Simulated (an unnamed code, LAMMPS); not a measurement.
# Forces and charges in aqueous K+ and HSO4-, 2.1 mol of salt per kg of water at 300 K (173 atoms), part 2 of 2

Aim: energy, forces, charges and density of states of aqueous K+ and HSO4-, 2.1 mol of salt per kg of water at 300 K (173 atoms) at a fixed geometry.

unnamed code; Kohn-Sham DFT, r2SCAN+D4, PAW (set soft_2), plane waves.

The cell: 61 O, 2 S, 108 H and 2 K. The network of contacts between molecules at the start is that of the classical potential that made the cell. The concentration wasn't checked against solubility and may exceed it. The density was typed from a rule of thumb and may lie off the real one at this temperature. Sampling is at Γ alone, for a cell whose shortest periodic width is 12 Å.

So far: Starting point; How the cell was made; Plane-wave single point.

## Step 3: Plane-wave single point (continued)

Electrostatic potential energy in the bc plane at fractional x = 0.231, with atoms of S and O and H and K within 0.2 Å of it. With pseudopotentials it is smooth inside the atoms' cores, unlike the true potential.

Ten even steps from '0' (-39 eV) to '9' (6 eV), each cell a mean:
```
8899732369999999888899999999999989
8899985158999998753489999999999878
9999998888889988873389999999998788
9999999997348999998899999999998778
9999999997327999999988899999997789
6789999999878999999764799999951037
0148999999999999996002799999940001
0027899999999999996003899999986520
0147999999999888999778999999999851
0489999999987533689999999999999850
0389999999985000278999999999999830
4799999999985100279999999999999984
9999999999998644789999999988899999
9999999999999888999999999988999999
9999999999999999984368999999999999
9999988999999999950028999999999999
9999999999999999985468999999999999
9999999999999999999999999999999999
9999988999999999999999999999999999
9999999999999999999999999999999999
9999999999999999999998844899999999
9999857999999999999998843899999999
9998604899999999999999999999999999
9999502799999999999999999999999999
```
Columns run along b (12.0 Å; values clipped at the 3rd and 97th percentile), rows up along c (12.0 Å). Atoms in or near the plane, at fractional coordinates: S at (0.01, 0.68), O at (0.90, 0.74), O at (0.99, 0.56), H at (0.55, 0.91), H at (0.70, 0.12), O at (0.59, 0.70), H at (0.16, 0.06), H at (0.21, 0.94), K at (0.43, 0.54).

Mean Löwdin charges: H +0.40, K +0.87, O -0.72, S +2.58 e (they miss 1.2 % of the electrons, so they add up to more than the cell's charge). The largest share in the top eV of filled states is O p (99 % of the projected weight), and in the lowest eV of empty states H s (60 % of the projected weight).

## Step 4: Local order

These statistics describe the geometry on which the runs were made.

Density 1.17 g/cm³, 10.06 Å³ an atom.

g(r), total and by pair (bins of 0.2 Å):

| r (Å) | total | H-H | H-O | H-K | H-S | O-O | O-K |
| --- | --- | --- | --- | --- | --- | --- | --- |
| 0.90 | 2.73 | 0.00 | 6.20 | 0.00 | 0.00 | 0.00 | 0.00 |
| 1.10 | 2.29 | 0.00 | 5.20 | 0.00 | 0.00 | 0.00 | 0.00 |
| 1.30 | 0.00 | 0.00 | 0.00 | 0.00 | 0.00 | 0.00 | 0.00 |
| 1.50 | 0.27 | 0.00 | 0.22 | 0.00 | 0.00 | 0.00 | 0.00 |
| 1.70 | 1.48 | 2.50 | 1.15 | 0.00 | 0.00 | 0.00 | 0.00 |
| 1.90 | 0.61 | 0.42 | 1.01 | 0.00 | 0.00 | 0.00 | 0.00 |
| 2.10 | 0.53 | 0.67 | 0.57 | 0.00 | 1.49 | 0.00 | 0.00 |
| 2.30 | 0.72 | 1.35 | 0.30 | 0.00 | 0.00 | 0.54 | 0.00 |
| 2.50 | 0.73 | 1.23 | 0.30 | 0.00 | 1.53 | 0.76 | 0.00 |
| 2.70 | 0.93 | 1.12 | 0.47 | 0.42 | 1.33 | 1.97 | 2.27 |
| 2.90 | 0.84 | 0.71 | 0.64 | 1.53 | 1.16 | 1.82 | 2.66 |
| 3.10 | 1.03 | 0.69 | 1.29 | 0.96 | 0.68 | 1.14 | 3.56 |
| 3.30 | 1.17 | 0.81 | 1.56 | 2.89 | 0.00 | 0.88 | 1.03 |
| 3.50 | 1.22 | 1.10 | 1.48 | 1.03 | 1.04 | 0.70 | 0.00 |
| 3.70 | 1.18 | 1.20 | 1.19 | 1.39 | 0.71 | 1.18 | 0.43 |
| 3.90 | 1.00 | 1.04 | 0.99 | 1.89 | 1.48 | 0.76 | 1.10 |
| 4.10 | 1.06 | 1.34 | 0.85 | 0.57 | 1.14 | 1.02 | 0.00 |
| 4.30 | 0.99 | 0.95 | 0.97 | 0.68 | 1.39 | 1.23 | 1.22 |
| 4.50 | 0.96 | 0.98 | 0.93 | 0.80 | 1.12 | 1.01 | 1.12 |
| 4.70 | 0.97 | 0.99 | 0.95 | 0.87 | 0.88 | 1.06 | 0.51 |
| 4.90 | 0.95 | 1.01 | 0.98 | 0.13 | 0.66 | 0.76 | 1.16 |
| 5.10 | 1.02 | 0.97 | 1.05 | 1.10 | 0.87 | 1.16 | 0.88 |
| 5.30 | 0.99 | 0.87 | 1.10 | 1.02 | 0.91 | 0.91 | 1.62 |
| 5.50 | 1.00 | 0.98 | 0.98 | 1.27 | 1.17 | 1.05 | 1.50 |
| 5.70 | 0.95 | 0.98 | 0.92 | 0.99 | 0.88 | 0.95 | 1.23 |
| 5.90 | 0.99 | 1.02 | 0.98 | 1.19 | 1.20 | 0.88 | 1.31 |

Bonds by pair of elements; cutoffs follow the first minimum of g(r), held within bounds set by covalent radii, and pairs that aren't listed don't count as bonded:

| pair A-B | cutoff (Å) | bonds | mean length (Å) | spread (Å) | shortest (Å) | B about A | A about B |
| --- | --- | --- | --- | --- | --- | --- | --- |
| H-O | 1.21 | 108 | 1 | 0.002 | 0.986 | 1 | 1.77 |
| O-K | 3.52 | 15 | 3.01 | 0.192 | 2.73 | 0.246 | 7.5 |
| O-S | 1.98 | 8 | 1.47 | 0.061 | 1.41 | 0.131 | 4 |

How many atoms have how many bonded neighbours:

| element | mean | 1 | 2 | 3 | 4 | 6 | 9 |
| --- | --- | --- | --- | --- | --- | --- | --- |
| H | 1 | 108 | 0 | 0 | 0 | 0 | 0 |
| K | 7.5 | 0 | 0 | 0 | 0 | 1 | 1 |
| O | 2.15 | 5 | 42 | 14 | 0 | 0 | 0 |
| S | 4 | 0 | 0 | 0 | 2 | 0 | 0 |

Bond angles (no mean is given where the spread exceeds 20°):

| angle | count | mean (°) | spread (°) |
| --- | --- | --- | --- |
| H-O-H | 53 | 110 | 0 |
| H-O-K | 28 | - | - |
| O-S-O | 12 | 109 | 6 |
| H-O-S | 2 | 105 | 3.7 |

Hydrogen bonds between water molecules (O–O under 3.5 Å, H–O···O angle under 30°):

| hydrogen bonds to other water | molecules |
| --- | --- |
| 0 | 0 |
| 1 | 4 |
| 2 | 8 |
| 3 | 20 |
| 4 | 19 |
| 5 | 2 |

First shells of the ions:

| ion | count | shell | mean number |
| --- | --- | --- | --- |
| K | 2 | water O within 3.6 A | 7 |

Bond length by coordination (bonds to H left out):

| element | coordination | atoms | mean bond length (Å) |
| --- | --- | --- | --- |
| K | 6 | 1 | 3.00 |
| K | 9 | 1 | 3.02 |
| O | 1 | 5 | 1.43 |
| O | 2 | 3 | 1.89 |
| O | 3 | 14 | 3.02 |

Counting bonds as in the table, all H atoms have 1, 50 % of K atoms have 6 and as many 9, 69 % of O atoms have 2 and all S atoms have 4 bonded neighbours. The 53 water molecules hold 3.13 hydrogen bonds each to other water on average, with a mean O–O distance of 2.83 Å. Ion shells in this frame: K 7.0 (water O within 3.6 Å).

A closer look about S8, which bears the longest force: 8 atoms, nearest first, numbered in the order of the input, with positions taken from that point.

| atom | x | y | z | distance (Å) | bonds | Löwdin charge (e) | Fx | Fy | Fz (eV/Å) |
| --- | --- | --- | --- | --- | --- | --- | --- | --- | --- |
| S8 | 0.00 | 0.00 | 0.00 | 0.00 | 4 | 2.58 | -0.75 | 3.22 | -0.78 |
| O11 | 1.39 | -0.22 | -0.03 | 1.41 | 1 | -0.76 | 1.51 | -1.49 | 0.37 |
| O10 | -0.77 | -0.70 | -0.97 | 1.43 | 1 | -0.81 | -0.93 | -1.96 | -0.74 |
| O9 | -0.63 | 0.10 | 1.31 | 1.46 | 2 | -0.79 | -0.10 | -0.83 | 0.67 |
| O7 | -0.15 | 1.48 | -0.56 | 1.59 | 2 | -0.71 | -0.12 | 0.69 | 0.36 |
| H12 | 0.22 | 2.01 | 0.19 | 2.03 | 1 | 0.40 | 0.28 | 0.43 | -0.35 |
| H101 | -2.23 | -0.86 | 0.91 | 2.56 | 1 | 0.39 | -0.33 | -0.84 | 1.59 |
| H63 | 0.35 | -0.14 | 2.65 | 2.68 | 1 | 0.38 | 0.14 | 0.03 | 1.04 |

The column of bonds counts only the pairs H-O within 1.21 Å, O-K within 3.52 Å, O-S within 1.98 Å; other neighbours, such as metal atoms beside each other in a compound, aren't counted, and periodic images can show an atom twice.

## Step 5: Outcome

```json
{"free energy per atom": "-238.8506 eV/atom", "pressure": "-3.466 GPa", "r.m.s. force component": "0.7228 eV/Å", "gap (highest filled to lowest empty level)": "4.888 eV", "wall time of the 1 DFT run": "36 s"}
```

What this shows: The highest filled and lowest empty levels differ by 4.89 eV (at Γ alone); a semilocal functional tends to put such gaps too low. In a disordered cell it changes from sample to sample and from frame to frame. Counting bonds as in the table, all H atoms have 1, 50 % of K atoms have 6 and as many 9, 69 % of O atoms have 2 and all S atoms have 4 bonded neighbours. The 53 water molecules hold 3.13 hydrogen bonds each to other water on average, with a mean O–O distance of 2.83 Å.

**Limits.** The force components of 0.72 eV/Å r.m.s. reflect the temperature of the frame as well as the gap between the generating potential and DFT, above all in bond lengths inside molecules. The pressure of -3.5 GPa is that of one thermal frame, in which the classical model's bond lengths enter as well as the volume, without the kinetic term and with the strain of bonds inside molecules.

Measured cost of the runs behind these results (K2H108S2O61, 173 atoms), on shared hosts:

| program | run | level | k-mesh | cutoff | hardware | wall time |
| --- | --- | --- | --- | --- | --- | --- |
| unnamed code | SCF and DOS | r2SCAN+D4 | 1×1×1 | 500 eV | 8 threads of Arm Neoverse V2 | 36 s |

[Logs are printed without paths, hosts, clocks, repeated set-up lines and the standing remarks that a program may print on its own settings, such as how far it seeks lower states.]

[Hosts, paths, dates, database ids (printed as entryN), source tags and the programs' standing remarks are cut or masked in the printed files.]
